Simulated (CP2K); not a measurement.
# Near-edge X-ray absorption of maleimide by TDDFT, part 2 of 2

Wanted: line positions and strengths at the O K edge of maleimide.

CP2K 2026.2; core excitations of maleimide by linear-response TDDFT with core-valence separation.

So far. Step 4 (GW2X correction, O K edge): Against PBEh(45%) in aug-cc-pVDZ, the leading line moves by +4.65 eV, to 531.02 eV. Step 5 (Another functional, O K edge): Against PBEh(45%) in aug-cc-pVDZ, the leading line moves by -18.87 eV, to 507.50 eV; the strength of O1's goes from 0.0363 to 0.0133, so the two may not be the same state. The next line of O1 over the strength cut lies 3.52 eV higher, against 5.32.

## (6) Another basis, O K edge

Level of this step: core excitations by linear-response TDDFT with core-valence separation, all-electron GAPW, PBEh(45%) (CP2K).

Changed: basis from aug-cc-pVDZ to pc-2.

Input file run.inp:

```
&GLOBAL
  PROJECT mol
  RUN_TYPE ENERGY
  PRINT_LEVEL LOW
  PREFERRED_DIAG_LIBRARY SCALAPACK
&END GLOBAL
&FORCE_EVAL
  &DFT
    BASIS_SET_FILE_NAME EMSL_BASIS_SETS
    POTENTIAL_FILE_NAME POTENTIAL
    AUTO_BASIS RI_XAS MEDIUM
    CHARGE 0
    &MGRID
      CUTOFF 300
      REL_CUTOFF 50
      NGRIDS 5
    &END MGRID
    &QS
      METHOD GAPW
    &END QS
    &POISSON
      PERIODIC NONE
      PSOLVER WAVELET
    &END POISSON
    &SCF
      SCF_GUESS ATOMIC
      EPS_SCF 1.0E-07
      MAX_SCF 60
    &END SCF
    &XC
      &XC_FUNCTIONAL
        &HYB_GGA_XC_PBEH
          _BETA 0.45
        &END HYB_GGA_XC_PBEH
      &END XC_FUNCTIONAL
      &HF
        FRACTION 0.45
        &MEMORY
          MAX_MEMORY 3600
        &END MEMORY
      &END HF
    &END XC
    &XAS_TDP
      &DONOR_STATES
        DEFINE_EXCITED BY_INDEX
        ATOM_LIST 1
        STATE_TYPES 1s
        N_SEARCH 7
        LOCALIZE
      &END DONOR_STATES
      TAMM_DANCOFF T
      N_EXCITED 30
      GRID O 150 200
      &KERNEL
        RI_REGION 3
        &XC_FUNCTIONAL
          &HYB_GGA_XC_PBEH
            _BETA 0.45
          &END HYB_GGA_XC_PBEH
        &END XC_FUNCTIONAL
        &EXACT_EXCHANGE
          FRACTION 0.45
        &END EXACT_EXCHANGE
      &END KERNEL
    &END XAS_TDP
    &LOCALIZE
    &END LOCALIZE
  &END DFT
  &SUBSYS
    &CELL
      ABC 13 13 13
      PERIODIC NONE
    &END CELL
    &TOPOLOGY
      &CENTER_COORDINATES
      &END CENTER_COORDINATES
    &END TOPOLOGY
    &COORD
      O     2.415673   -0.358120    0.129954
      C     1.207104   -0.187351    0.064408
      N     0.544221    1.045887    0.129388
      C    -0.844243    0.883995    0.020930
      O    -1.675532    1.779056    0.041169
      C    -1.065313   -0.594511   -0.122584
      C     0.123458   -1.216673   -0.098123
      H     1.010499    1.940794    0.237422
      H    -2.061286   -1.015979   -0.225978
      H     0.345419   -2.277097   -0.176586
    &END COORD
    &KIND O
      BASIS_SET pc-2
      POTENTIAL ALL
    &END KIND
    &KIND C
      BASIS_SET pc-2
      POTENTIAL ALL
    &END KIND
    &KIND N
      BASIS_SET pc-2
      POTENTIAL ALL
    &END KIND
    &KIND H
      BASIS_SET pc-2
      POTENTIAL ALL
    &END KIND
  &END SUBSYS
&END FORCE_EVAL
```

On the command line:

```
> OMP_NUM_THREADS=2 cp2k.psmp -i run.inp -o run.out
```

Numbers of over 12 decimals in the logs are rounded to 6 here.

Output:

```text
 [... SCF ...]
 Total energy:                                              -359.183262
 [...]
  # Start of calculations for donor state of type 1s for atom   1 of kind O
    The following localized MO(s) have been associated with the donor state(s)
    based on the overlap with the components of a minimal STO basis:
                                             Spin   MO index     overlap(sum)
                                                1          2          0.99909
    The next best overlap for spin 1 is 0.00000 for MO with index    1
    Mulliken population analysis retricted to the associated MO(s) yields:
                                                  Spin  MO index     charge
                                                     1         2      1.000
    Calculations done:
    First singlet XAS excitation energy (eV):                525.757725
  !===========================================================================!
  !     End of TDDFPT driven X-rays absorption spectroscopy calculations      !
  !===========================================================================!
 ENERGY| Total FORCE_EVAL ( QS ) energy [hartree]           -359.183262
```

The job ended after 88 s (2 threads of Arm Neoverse V2, shared host; peak memory 3 GiB; 2.6 min of CPU time).

Against PBEh(45%) in aug-cc-pVDZ, the leading line moves by -0.61 eV, to 525.76 eV; the strength of O1's goes from 0.0363 to 0.0381.

| atom | energy (eV) | states | strength, one atom |
| --- | --- | --- | --- |
| O1 (bonded to C), 2 alike | 525.76 | 1 | 0.0381 |
|  | 531.13 | 1 | 0.0065 |
|  | 532.62 | 1 | 0.0026 |
|  | 533.08 | 1 | 0.0023 |

## (7) Full TDDFT, O K edge

Changed: the Tamm–Dancoff approximation dropped. The orbitals of the earlier run with this functional and basis are copied in, so most of the SCF is skipped.

Input file run.inp:

```
&GLOBAL
  PROJECT mol
  RUN_TYPE ENERGY
  PRINT_LEVEL LOW
  PREFERRED_DIAG_LIBRARY SCALAPACK
&END GLOBAL
&FORCE_EVAL
  &DFT
    BASIS_SET_FILE_NAME EMSL_BASIS_SETS
    POTENTIAL_FILE_NAME POTENTIAL
    AUTO_BASIS RI_XAS MEDIUM
    CHARGE 0
    &MGRID
      CUTOFF 300
      REL_CUTOFF 50
      NGRIDS 5
    &END MGRID
    &QS
      METHOD GAPW
    &END QS
    &POISSON
      PERIODIC NONE
      PSOLVER WAVELET
    &END POISSON
    &SCF
      SCF_GUESS RESTART
      EPS_SCF 1.0E-07
      MAX_SCF 60
    &END SCF
    &XC
      &XC_FUNCTIONAL
        &HYB_GGA_XC_PBEH
          _BETA 0.45
        &END HYB_GGA_XC_PBEH
      &END XC_FUNCTIONAL
      &HF
        FRACTION 0.45
        &MEMORY
          MAX_MEMORY 3600
        &END MEMORY
      &END HF
    &END XC
    &XAS_TDP
      &DONOR_STATES
        DEFINE_EXCITED BY_INDEX
        ATOM_LIST 1
        STATE_TYPES 1s
        N_SEARCH 7
        LOCALIZE
      &END DONOR_STATES
      TAMM_DANCOFF F
      N_EXCITED 30
      GRID O 150 200
      &KERNEL
        RI_REGION 3
        &XC_FUNCTIONAL
          &HYB_GGA_XC_PBEH
            _BETA 0.45
          &END HYB_GGA_XC_PBEH
        &END XC_FUNCTIONAL
        &EXACT_EXCHANGE
          FRACTION 0.45
        &END EXACT_EXCHANGE
      &END KERNEL
    &END XAS_TDP
    &LOCALIZE
    &END LOCALIZE
  &END DFT
  &SUBSYS
    &CELL
      ABC 13 13 13
      PERIODIC NONE
    &END CELL
    &TOPOLOGY
      &CENTER_COORDINATES
      &END CENTER_COORDINATES
    &END TOPOLOGY
    &COORD
      O     2.415673   -0.358120    0.129954
      C     1.207104   -0.187351    0.064408
      N     0.544221    1.045887    0.129388
      C    -0.844243    0.883995    0.020930
      O    -1.675532    1.779056    0.041169
      C    -1.065313   -0.594511   -0.122584
      C     0.123458   -1.216673   -0.098123
      H     1.010499    1.940794    0.237422
      H    -2.061286   -1.015979   -0.225978
      H     0.345419   -2.277097   -0.176586
    &END COORD
    &KIND O
      BASIS_SET aug-cc-pVDZ
      POTENTIAL ALL
    &END KIND
    &KIND C
      BASIS_SET aug-cc-pVDZ
      POTENTIAL ALL
    &END KIND
    &KIND N
      BASIS_SET aug-cc-pVDZ
      POTENTIAL ALL
    &END KIND
    &KIND H
      BASIS_SET aug-cc-pVDZ
      POTENTIAL ALL
    &END KIND
  &END SUBSYS
&END FORCE_EVAL
```

Output:

```text
 [... SCF ...]
 Total energy:                                              -359.098944
 [...]
  # Start of calculations for donor state of type 1s for atom   1 of kind O
    The following localized MO(s) have been associated with the donor state(s)
    based on the overlap with the components of a minimal STO basis:
                                             Spin   MO index     overlap(sum)
                                                1          2          0.99580
    The next best overlap for spin 1 is 0.00000 for MO with index    1
    Mulliken population analysis retricted to the associated MO(s) yields:
                                                  Spin  MO index     charge
                                                     1         2      0.996
    Calculations done:
    First singlet XAS excitation energy (eV):                526.370330
  !===========================================================================!
  !     End of TDDFPT driven X-rays absorption spectroscopy calculations      !
  !===========================================================================!
 ENERGY| Total FORCE_EVAL ( QS ) energy [hartree]           -359.098944
```

Wall time 19 s (2 threads); peak memory 1.9 GiB.

Against PBEh(45%) in aug-cc-pVDZ, the leading lines stay where they were.

## (8) Another input, O K edge

In this try the input is made faulty on purpose, to show what that does.

Input file run.inp:

```
&GLOBAL
  PROJECT mol
  RUN_TYPE ENERGY
  PRINT_LEVEL LOW
  PREFERRED_DIAG_LIBRARY SCALAPACK
&END GLOBAL
&FORCE_EVAL
  &DFT
    BASIS_SET_FILE_NAME EMSL_BASIS_SETS
    POTENTIAL_FILE_NAME POTENTIAL
    AUTO_BASIS RI_XAS MEDIUM
    CHARGE 0
    &MGRID
      CUTOFF 300
      REL_CUTOFF 50
      NGRIDS 5
    &END MGRID
    &QS
      METHOD GAPW
    &END QS
    &POISSON
      PERIODIC NONE
      PSOLVER WAVELET
    &END POISSON
    &SCF
      SCF_GUESS ATOMIC
      EPS_SCF 1.0E-07
      MAX_SCF 3
    &END SCF
    &XC
      &XC_FUNCTIONAL
        &HYB_GGA_XC_PBEH
          _BETA 0.45
        &END HYB_GGA_XC_PBEH
      &END XC_FUNCTIONAL
      &HF
        FRACTION 0.45
        &MEMORY
          MAX_MEMORY 3600
        &END MEMORY
      &END HF
    &END XC
    &XAS_TDP
      &DONOR_STATES
        DEFINE_EXCITED BY_INDEX
        ATOM_LIST 1
        STATE_TYPES 1s
        N_SEARCH 7
        LOCALIZE
      &END DONOR_STATES
      TAMM_DANCOFF T
      N_EXCITED 30
      GRID O 150 200
      &KERNEL
        RI_REGION 3
        &XC_FUNCTIONAL
          &HYB_GGA_XC_PBEH
            _BETA 0.45
          &END HYB_GGA_XC_PBEH
        &END XC_FUNCTIONAL
        &EXACT_EXCHANGE
          FRACTION 0.45
        &END EXACT_EXCHANGE
      &END KERNEL
    &END XAS_TDP
    &LOCALIZE
    &END LOCALIZE
  &END DFT
  &SUBSYS
    &CELL
      ABC 13 13 13
      PERIODIC NONE
    &END CELL
    &TOPOLOGY
      &CENTER_COORDINATES
      &END CENTER_COORDINATES
    &END TOPOLOGY
    &COORD
      O     2.415673   -0.358120    0.129954
      C     1.207104   -0.187351    0.064408
      N     0.544221    1.045887    0.129388
      C    -0.844243    0.883995    0.020930
      O    -1.675532    1.779056    0.041169
      C    -1.065313   -0.594511   -0.122584
      C     0.123458   -1.216673   -0.098123
      H     1.010499    1.940794    0.237422
      H    -2.061286   -1.015979   -0.225978
      H     0.345419   -2.277097   -0.176586
    &END COORD
    &KIND O
      BASIS_SET aug-cc-pVDZ
      POTENTIAL ALL
    &END KIND
    &KIND C
      BASIS_SET aug-cc-pVDZ
      POTENTIAL ALL
    &END KIND
    &KIND N
      BASIS_SET aug-cc-pVDZ
      POTENTIAL ALL
    &END KIND
    &KIND H
      BASIS_SET aug-cc-pVDZ
      POTENTIAL ALL
    &END KIND
  &END SUBSYS
&END FORCE_EVAL
```

Output:

```text
[banner, memory and clock lines left out]
 [... set-up lines ...]
 [... banner ...]
 TOTAL NUMBERS AND MAXIMUM NUMBERS
  Total number of            - Atomic kinds:                                   4
                             - Atoms:                                         10
                             - Shell sets:                                    71
                             - Shells:                                        78
                             - Primitive Cartesian functions:                140
                             - Cartesian basis functions:                    202
                             - Spherical basis functions:                    188
  Maximum angular momentum of the orbital basis functions:                     2
 SCF PARAMETERS         Density guess:                                    ATOMIC
                        max_scf:                                               3
                        max_scf_history:                                       0
                        max_diis:                                              4
                        eps_scf:                                        1.00E-07
                        eps_scf_history:                                0.00E+00
                        eps_diis:                                       1.00E-01
                        eps_eigval:                                     1.00E-05
                        level_shift [a.u.]:                             0.000000
                        Mixing method:                           DIRECT_P_MIXING
                        No outer SCF
 Extrapolation method: initial_guess
 Number of electrons:                                                         50
 Number of occupied orbitals:                                                 25
 Number of molecular orbitals:                                                25
 Number of orbital functions:                                                188
 Number of independent orbital functions:                                    188
 SCF WAVEFUNCTION OPTIMIZATION
  Step     Update method      Time    Convergence         Total energy    Change
     1 P_Mix/Diag. 0.40E+00   13.4     1.16475891      -361.0775933331 -3.61E+02
     2 P_Mix/Diag. 0.40E+00    2.6     0.65748579      -360.0527384363  1.02E+00
     3 P_Mix/Diag. 0.40E+00    2.7     0.36693936      -359.5836042146  4.69E-01
  Leaving inner SCF loop after reaching     3 steps.
  Electronic density on regular grids:        -37.0724477828       12.9275522172
  Core density on regular grids:               50.0000000000       -0.0000000000
  Hard and soft densities (Lebedev):         -265.6469628995     -252.7194103016
  Total Rho_soft + Rho1_hard - Rho1_soft      -50.0000003807
  Total charge density (r-space):              -0.0000003807
  Total Rho_soft + Rho0_soft (g-space):        -0.0000004617
  Overlap energy of the core charge distribution:               9.17298e-06
  Self energy of the core charge distribution:               -314.302226
  Core Hamiltonian energy:                                    -49.361223
  Hartree energy:                                             108.360721
  Exchange-correlation energy:                                -10.642231
  Hartree-Fock Exchange energy:                               -20.042392
  GAPW| Exc from hard and soft atomic rho1:                   -15.580433
  GAPW| local Eh = 1 center integrals:                        -58.015829
  Total energy:                                              -359.583604
 *******************************************************************************
 *   ___                                                                       *
 *  /   \                                                                      *
 * [ABORT]                                                                     *
 *  \___/     SCF run NOT converged. To continue the calculation regardless,   *
 *    |             please set the keyword IGNORE_CONVERGENCE_FAILURE.         *
 *  O/|                                                                        *
 * /| |                                                                        *
 * / \                                                            qs_scf.F:702 *
 *******************************************************************************
```

Wall time 21 s (2 threads); peak memory 1.7 GiB.

No converged result was reached; the numbers in the log don't describe the system.

The fault put into the input: the SCF is cut at three steps.

## (9) The O K edge level by level

| level | exact exchange (%) | O1 (eV) |
| --- | --- | --- |
| PBE | 0 | 507.50 |
| PBEh(45%) | 45 | 526.37 |
| PBEh(45%) + GW2X | 45 | 531.02 |

Leading lines.

## (10) Summary of results

```
O 1s ionisation energy, PBEh(45%) + GW2X  : O1 538.13 eV
O K edge, leading lines, PBEh(45%) + GW2X : O1 531.02 eV
```

**Reading.** At the O K edge the leading line of O1 moves from 507.5 eV (PBE) to 526.4 eV (PBEh(45%)); with GW2X it lies at 531.0 eV (PBEh(45%)). Lines are vertical, at one geometry, with no vibrational structure. GW2X ionisation energies and lines can be off by 1 to 2 eV either way, and a good line position may hide errors that cancel. These values hold no scalar relativity, about 0.4 eV for O 1s. Rydberg lines, and the discretised continuum above threshold, depend on the basis and the box.

[Banner, clock and machine lines of the logs are left out without a mark of their own.]

[Logs are printed without paths, hosts, clocks, repeated set-up lines and the standing remarks that a program may print on its own settings, such as how far it seeks lower states.]

[Hosts, paths, dates, database ids (printed as entryN), source tags and the programs' standing remarks are cut or masked in the printed files.]
